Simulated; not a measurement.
# One crystal, many levels of theory: C3N (honeycomb, ordered)

Aim: the gap of C3N (honeycomb, ordered) at several levels of theory on one structure, with the time that each takes.

Calculated with an electronic-structure code; density functionals, hybrids and G0W0, plane waves, PAW.

### Step 1. The starting structure

The cell holds 8 atoms: 2 N and 6 C. Its edges and angles: a = 4.859 Å, b = 4.859 Å, c = 23.200 Å, α = 90.0°, β = 90.0°, γ = 120.0°. Vacuum lies along c.

The structure was relaxed with PBE. The runs that relaxed it are not among those shown. The Coulomb interaction is cut off across the vacuum.

### Step 2. PBE on the 6×6×1 mesh

Levels along a band path, at the cheap level, show where the edges lie and whether the meshes to come will hold them.

This step: DFT, PBE, plane waves, PAW; PAW set soft_1.

input.yaml reads:

```yaml
crystal:
  lattice:
    - [4.8594418736, 0.0, 0.0]
    - [-2.4297209368, 4.2084001108, 0.0]
    - [0.0, 0.0, 23.2]
  atoms:
    - { symbol: "N", position: [0.3333333333, 0.6666666667, 0.5] }
    - { symbol: "N", position: [0.6666666667, 0.3333333333, 0.5] }
    - { symbol: C, position: [0.1666506101, 0.3333012201, 0.5] }
    - { symbol: C, position: [0.3333012201, 0.1666506101, 0.5] }
    - { symbol: C, position: [0.1666506101, 0.8333493899, 0.5] }
    - { symbol: C, position: [0.8333493899, 0.1666506101, 0.5] }
    - { symbol: C, position: [0.6666987799, 0.8333493899, 0.5] }
    - { symbol: C, position: [0.8333493899, 0.6666987799, 0.5] }
  periodic: [true, true, false]
kpoints:
  mp_grid: { grid: [6, 6, 1] }
  band_path:
    path:
      - [0, 0, 0]
      - [0.5, 0, 0]
      - [0.3333333333333, 0.3333333333333, 0]
      - [0, 0, 0]
    npoints: 10
hamiltonian:
  xc: pbe
  pseudopotentials: { kind: paw, paw: { folder: soft_1 } }
scf:
  occupations: { method: fermi_dirac, width: 0.02 }
  n_extra_bands: 6
output:
  eigenvalues: true
  write_density: true
  write_potential: true
  elf: true
  volumetric_format: npy
```

On the command line:

```sh
$ dft run input.yaml --threads 4 --pin off --max-ram 17510MiB --backend cpu --events-out ev --progress --plain --runs-dir out
```

Numbers of over 12 decimals in the logs are rounded to 6 here.

What it wrote:

```text
scf.n_extra_bands = 6 over 17 filled bands (N_el = 34.0): the run solves 23 bands
Engine: dft, aarch64-unknown-linux-gnu
Pseudopotentials: kind: paw
Pseudopotential: N, paw, valence charge 5, recommended cutoff 420 eV (normal), soft_1/N.paw
Pseudopotential: C, paw, valence charge 4, recommended cutoff 420 eV (normal), soft_1/C.paw
Functional definition: PBE
  parameter kappa = 0.804
  parameter beta = 0.066725
  exchange = pbe_x(kappa = kappa, mu = beta*pi^2/3)
  correlation = pbe_c(beta = beta)
Crystal: 8 atoms, lattice volume = 474.451 Å³
Basis set: ecut = 420 eV, 9251 PW (Γ)
Bands: 23, of which v1, the nominal top of the filled ones, is band 17 counted from 1 (16 counted from 0)
Symmetry: 24 space group operations
Space group: P6/mmm (ITA 191), of the structure as read, at distance tolerance 7.8e-5 Å
k-points: 7 of 36
Non-local potential: N, projectors of the file, l = 0: 2, l = 1: 2, l = 2: 1
Non-local potential: C, projectors of the file, l = 0: 2, l = 1: 2, l = 2: 1
PAW form: soft (Blöchl's): semilocal exchange-correlation on the pseudo side does not see the compensation charge
PAW one-centre angular grid: N, 110 points (default); XC on 64 Gauss nodes
PAW one-centre angular grid: C, 110 points (default); XC on 64 Gauss nodes
Initial density: superposition of atomic densities (neutral atoms: chi_scale 0, normalization atom)
Initial wavefunctions: pseudopotential atomic-orbital guess
Functional: x = pbe(κ = 0.804, μ = 0.219515), c = pbe(β = 0.066725)
SCF iter   1: F=—  HF=-2275.496544 eV  |F-HF|=—  |Δ(HF+E_count)|=         —  Δρ=4.77e-2  dr2=8.90e0  ethr=3.10e-3  ⟨swp⟩=13.0  Hψ=1326  notcnv=0
preconditioner: auto → Resta (q_TF=auto, 1.758 Å⁻¹)  ε∞=1.4  [insulator: Δε(μ)=0.764 eV  Ē_g=14.972 eV  σ=0.020 eV  W_gap=1.00  n_scr=54 (ndim 8)  ℏωp=9.4 eV  f_vac=0.802  D(μ)=0.00/eV (n_scr^D=0)  ε∞_Penn≈1.4  vacuum switching on, ρ_ref=1.6e-2 e/Å³]
SCF iter   2: F=—  HF=-2272.151501 eV  |F-HF|=—  |Δ(HF+E_count)|=    3.35e0  Δρ=1.83e-2  dr2=1.05e0  ethr=3.10e-3  ⟨swp⟩=4.3  Hψ=478  notcnv=0  defer=8
SCF iter   3: F=—  HF=-2271.845050 eV  |F-HF|=—  |Δ(HF+E_count)|=   3.06e-1  Δρ=3.90e-3  dr2=4.64e-2  ethr=3.08e-3  ⟨swp⟩=4.1  Hψ=449  notcnv=0  defer=9
SCF iter   4: F=—  HF=-2271.840335 eV  |F-HF|=—  |Δ(HF+E_count)|=   4.72e-3  Δρ=2.20e-3  dr2=1.84e-2  ethr=1.36e-4  ⟨swp⟩=4.1  Hψ=451  notcnv=0  defer=10
SCF iter   5: F=—  HF=-2271.836843 eV  |F-HF|=—  |Δ(HF+E_count)|=   3.49e-3  Δρ=6.81e-4  dr2=1.36e-3  ethr=5.41e-5  ⟨swp⟩=3.0  Hψ=288  notcnv=0  defer=10
SCF iter   6: F=—  HF=-2271.836709 eV  |F-HF|=—  |Δ(HF+E_count)|=   1.34e-4  Δρ=1.44e-4  dr2=6.05e-5  ethr=4.01e-6  ⟨swp⟩=2.4  Hψ=303  notcnv=0  defer=10
SCF iter   7: F=—  HF=-2271.836658 eV  |F-HF|=—  |Δ(HF+E_count)|=   5.12e-5  Δρ=1.71e-5  dr2=7.47e-7  ethr=1.78e-7  ⟨swp⟩=3.1  Hψ=359  notcnv=0  defer=10
SCF iter   8: F=-2271.836658 eV  HF=-2271.836658 eV  |F-HF|=1.14e-8  |Δ(HF+E_count)|=   1.31e-7  Δρ=3.71e-6  dr2=2.52e-8  ethr=2.94e-10  ⟨swp⟩=18.1  Hψ=1311  notcnv=0
SCF 1 converged in 8 iterations: F = -2271.836658 eV  dr2 = 2.52e-8
[...]
NSCF: frozen V_eff on 31 k-points
WARN: The output density's exchange-correlation potential varies sharply where the density is thin. Do not read a vacuum level from v_tot or v_xc, or from such a field of the output density. On a cell that repeats whose density bears no net charge and no dipole along the vacuum's axis use v_es (v_loc + v_h of the components); under efield.dipole_correction with no amplitude use v_es + v_field, which holds any externa [...]
SCF converged after 8 iterations
Free energy (F): -2271.836658 eV
Harris-Foulkes:  -2271.836658 eV  (|F-HF|=1.14e-8)
Internal energy: -2271.836655 eV  (E = F + TS)
E sigma→0 (E₀):  -2271.836656 eV
Entropy (-TS):   -0.000003 eV (-0.000 meV/atom)
Fermi energy:    -2.955883 eV
--- Per-component energies (eV) ---
  E_band       = -490.367562
  E_kinetic    = 796.810888
  E_local      = -27845.797476  (includes V_loc(G=0)·N_el)
  E_nonlocal   = 207.896662
  E_hartree    = 13467.284245
  E_xc         = -398.449080
  E_vxc        = -494.828139  (∫ρ·V_xc dr)
  E_paw        = -858.011963  (= ΣΔE_a)
  E_vpaw       = -89.022403  (= ΣTr[D̂ρ^β])
  E_aug_tail   = 0.001949  (compensation charges beyond the density's cutoff)
  E_ewald      = 12358.428120
  E_smearing   = -0.000003  (= −TS)
  E_closure    = 0.000000  (closes the sum)
  Σ components = -2271.836658   (vs F -2271.836658, Δ=0.00e0)
--- Band table (eV; the first three rows and the last of 7) ---
  k-point 0: bands = [... 13 lower, -8.8683, -6.9331, -6.9331, -4.5892, -2.7597, -2.7597, -1.3066 (-1.3066°), -0.2916 (-0.2952°), ... 2 higher]
  k-point 1: bands = [... 13 lower, -9.1391, -7.6472, -7.0423, -4.0219, -2.4768, -1.9889, -1.0033 (-1.0034°), -0.0190 (-0.0329°), ... 2 higher]
  k-point 2: bands = [... 13 lower, -9.9920, -8.2956, -7.2347, -3.4088, -1.8978, -0.2454 (-0.2456°), -0.1537 (-0.1536°), 0.6875 (0.6739°), ... 2 higher]
  k-point 6: bands = [... 13 lower, -10.9075, -9.9882, -5.2062, -5.2062, 0.7833, 0.7833, 1.6367 (1.6366°), 1.6367 (1.6366°), ... 2 higher]
  ° read free of the cell's end (the report's vacuum.weakly_bound_levels)
```

Run time: 6.4 s. Hardware: 4 threads of Arm Neoverse V1, shared host; peak memory 0.73 GiB.

Numbers from this step:

```yaml
filled_bands: 17
gap: 0.4004 eV
valence_top_at: M
conduction_bottom_at: Γ
least_direct_gap: 1.491 eV
cell_height: 23.2 Å
thickness_between_outer_atoms: 0 Å
ionisation_potential_top_face: 3.160 eV
electron_affinity_top_face: 2.760 eV
```

The gap is indirect, with the least direct gap 1.09 eV higher.

### Step 3. r2SCAN on the 6×6×1 mesh

r2SCAN sits between gradient functionals and hybrids in what it does to gaps, at little more than semilocal cost.

This step: DFT, r2SCAN, plane waves, PAW; PAW set soft_1.

Edit input.yaml of step 2 so:

```diff
@@ -19,12 +19,12 @@
     path:
-      - [0, 0, 0]
-      - [0.5, 0, 0]
-      - [0.3333333333333, 0.3333333333333, 0]
-      - [0, 0, 0]
-    npoints: 10
+      - [0.0, 0.0, 0.0]
+      - [0.5, 0.0, 0.0]
+      - [0.3333333333, 0.3333333333, 0.0]
+      - [0.25, 0.0, 0.0]
+    npoints: 1
 hamiltonian:
-  xc: pbe
+  xc: r2scan
   pseudopotentials: { kind: paw, paw: { folder: soft_1 } }
 scf:
-  occupations: { method: fermi_dirac, width: 0.02 }
+  occupations: { method: fixed }
   n_extra_bands: 6
@@ -32,5 +32 @@
   eigenvalues: true
-  write_density: true
-  write_potential: true
-  elf: true
-  volumetric_format: npy
```

What it wrote:

```text
[...]
Crystal: 8 atoms, lattice volume = 474.451 Å³
Basis set: ecut = 500 eV, 12019 PW (Γ), exchange–correlation on 144×144×720 points (64 copies of the dense FFT grid, shifted against one another)
Bands: 23, of which v1, the nominal top of the filled ones, is band 17 counted from 1 (16 counted from 0)
Symmetry: 24 space group operations
[...]
k-points: 7 of 36
[...]
SCF iter   1: F=—  HF=-2279.987434 eV  |F-HF|=—  |Δ(HF+E_count)|=         —  Δρ=4.59e-2  dr2=7.86e0  dr2_τ=2.28e0  ethr=3.10e-3  ⟨swp⟩=6.1  Hψ=948  notcnv=0  defer=28
[...]
SCF iter   8: F=-2277.571061 eV  HF=-2277.571061 eV  |F-HF|=4.92e-9  |Δ(HF+E_count)|=   5.72e-7  Δρ=1.39e-6  dr2=1.09e-8  dr2_τ=8.02e-10  ethr=2.94e-10  ⟨swp⟩=20.3  Hψ=1478  notcnv=0
SCF 1 converged in 8 iterations: F = -2277.571061 eV  dr2 = 1.09e-8
[...]
NSCF: frozen V_eff on 4 k-points
SCF converged after 8 iterations
Free energy (F): -2277.571061 eV
[...]
Internal energy: -2277.571061 eV  (E = F + TS)
E sigma→0 (E₀):  -2277.571061 eV
Fermi energy:    -3.243523 eV
[...]
--- Band table (eV; the first three rows and the last of 7) ---
  k-point 0: bands = [... 13 lower, -9.2132, -7.1862, -7.1862, -4.7737, -2.7072, -2.7072, -1.0543 (-1.0545°), -0.1296 (-0.1393°), ... 2 higher]
  k-point 1: bands = [... 13 lower, -9.5491, -7.9498, -7.2979, -4.1623, -2.4108, -1.9027, -0.7021 (-0.7023°), 0.2562 (0.1995°), ... 2 higher]
  k-point 2: bands = [... 13 lower, -10.3336, -8.6519, -7.4955, -3.5061, -1.8013, 0.0313 (0.0313°), 0.0991 (0.0986°), 0.9648 (0.9081°), ... 2 higher]
  k-point 6: bands = [... 13 lower, -11.3889, -10.4113, -5.3761, -5.3761, 1.0045 (1.0045°), 1.0045 (1.0045°), 2.0206 (2.0201°), 2.0259, ... 2 higher]
  ° read free of the cell's end (the report's vacuum.weakly_bound_levels)
```

Run time: 6.7 s. Hardware: 4 threads; peak memory 1.5 GiB; 25 s of CPU time.

This step gave:

* gap: 0.5363 eV
* valence top at: M
* conduction bottom at: Γ
* least direct gap: 1.687 eV
* cell height: 23.2 Å
* thickness between outer atoms: 0 Å
* ionisation potential (top face): 3.243 eV
* electron affinity (top face): 2.707 eV

The gap stands +0.14 eV against PBE.

### Step 4. HSE06 on the 3×3×1 mesh

HSE06 mixes in a quarter of exact exchange at short range. Exchange couples all pairs of k points, which makes a full band path dear, so levels are read on the mesh and at chosen points.

This step: DFT, HSE06, plane waves, PAW; PAW set soft_1.

Edit input.yaml of step 3 so:

```diff
@@ -16,3 +16,3 @@
 kpoints:
-  mp_grid: { grid: [6, 6, 1] }
+  mp_grid: { grid: [3, 3, 1] }
   band_path:
@@ -25,3 +25,3 @@
 hamiltonian:
-  xc: r2scan
+  xc: hse06
   pseudopotentials: { kind: paw, paw: { folder: soft_1 } }
@@ -30,3 +30,8 @@
   n_extra_bands: 6
+  convergence: { dr2_threshold: 1.0e-10 }
 output:
   eigenvalues: true
+  write_density: true
+  write_potential: true
+  elf: true
+  volumetric_format: npy
```

What it wrote:

```text
[...]
davidson cushion auto → on  (no smearing: the cushion is to keep the highest requested band from converging to the state above it; pin scf.eigensolver.cushion to override)
Crystal: 8 atoms, lattice volume = 474.451 Å³
Basis set: ecut = 420 eV, 9251 PW (Γ)
Bands: 23, of which v1, the nominal top of the filled ones, is band 17 counted from 1 (16 counted from 0)
Symmetry: 24 space group operations
[...]
k-points: 3 of 9
[...]
Internal energy: -2271.336426 eV  (E = F + TS)
E sigma→0 (E₀):  -2271.336426 eV
Fermi energy:    -3.854801 eV
[...]
--- Band table (eV) ---
  k-point 0: bands = [... 13 lower, -10.0030, -7.7005, -7.7005, -5.3203, -2.4982, -2.4982, -1.0223, -0.1672, ... 2 higher]
  k-point 1: bands = [... 13 lower, -11.1489, -9.3369, -8.0331, -3.8548, -1.5409, -0.0118, 0.3338, 0.7875, ... 2 higher]
  k-point 2: bands = [... 13 lower, -12.2039, -11.1999, -5.7766, -5.7766, 1.3440, 1.3440, 1.8675, 1.8753, ... 2 higher]
  the weakly bound empty levels are not read free of the cell's end (exact_exchange)
[key lines of the parts left out:]
Free energy (F): -2271.336426 eV
```

The job ended after 51 s (4 threads; peak memory 0.94 GiB).

Numbers from this step:

| Quantity | Value |
| --- | --- |
| gap | 1.068 eV |
| valence top at | M |
| conduction bottom at | Γ |
| least direct gap | 2.314 eV |
| ionisation potential (top face) | 3.566 eV |
| electron affinity (top face) | 2.498 eV |

The gap stands +0.67 eV against PBE.

### Step 5. PBE0 on the 3×3×1 mesh

PBE0 keeps its quarter of exact exchange at all distances, which suits crystals with ε∞ near 4 best.

This step: DFT, PBE0, plane waves, PAW; PAW set soft_1.

Edit input.yaml of step 4 so:

```diff
@@ -25,3 +25,3 @@
 hamiltonian:
-  xc: hse06
+  xc: pbe0
   pseudopotentials: { kind: paw, paw: { folder: soft_1 } }
@@ -30,8 +30,3 @@
   n_extra_bands: 6
-  convergence: { dr2_threshold: 1.0e-10 }
 output:
   eigenvalues: true
-  write_density: true
-  write_potential: true
-  elf: true
-  volumetric_format: npy
```

What it wrote:

```text
[...]
Crystal: 8 atoms, lattice volume = 474.451 Å³
Basis set: ecut = 420 eV, 9251 PW (Γ)
Bands: 23, of which v1, the nominal top of the filled ones, is band 17 counted from 1 (16 counted from 0)
Symmetry: 24 space group operations
[...]
k-points: 3 of 9
[...]
SCF iter   6: F=-2271.678067 eV  HF=-2271.678081 eV  |F-HF|=1.40e-5  |Δ(HF+E_count)|=   5.92e-5  Δρ=7.06e-5  dr2=2.21e-5  ethr=5.82e-7  ⟨swp⟩=6.7  Hψ=267  notcnv=0  defer=1
[...]
Internal energy: -2271.766899 eV  (E = F + TS)
E sigma→0 (E₀):  -2271.766899 eV
Fermi energy:    -4.214418 eV
[...]
--- Band table (eV) ---
  k-point 0: bands = [... 13 lower, -10.3971, -8.0886, -8.0886, -5.7218, -2.1424, -2.1424, -0.7189, -0.0122, ... 2 higher]
  k-point 1: bands = [... 13 lower, -11.5483, -9.7517, -8.4377, -4.2144, -1.1851, 0.2791, 0.6968, 0.9548, ... 2 higher]
  k-point 2: bands = [... 13 lower, -12.6231, -11.6226, -6.1563, -6.1563, 1.7178, 1.7178, 2.1603, 2.1641, ... 2 higher]
  the weakly bound empty levels are not read free of the cell's end (exact_exchange)
[key lines of the parts left out:]
Free energy (F): -2271.766899 eV
```

The job ended after 49 s (4 threads; peak memory 0.95 GiB).

Numbers from this step:

```
gap                             : 1.788 eV
valence top at                  : M
conduction bottom at            : Γ
least direct gap                : 3.029 eV
ionisation potential (top face) : 3.930 eV
electron affinity (top face)    : 2.142 eV
```

The gap stands +1.39 eV against PBE.

(Continued in part 2 of 2.)

[Paths, hosts, dates, memory and timing lines, banners, echoed tables and standing remarks are left out of the program output.]

[Logs are printed without paths, hosts, clocks, repeated set-up lines and the standing remarks that a program may print on its own settings, such as how far it seeks lower states.]

[Runs of the session that timed out or met a known fault of the program may be left out.]

[Cells called generated may have been cut or substituted from an entry of the Crystallography Open Database or the Materials Project.]

[Hosts, paths, dates, database ids (printed as entryN), source tags and the programs' standing remarks are cut or masked in the printed files.]
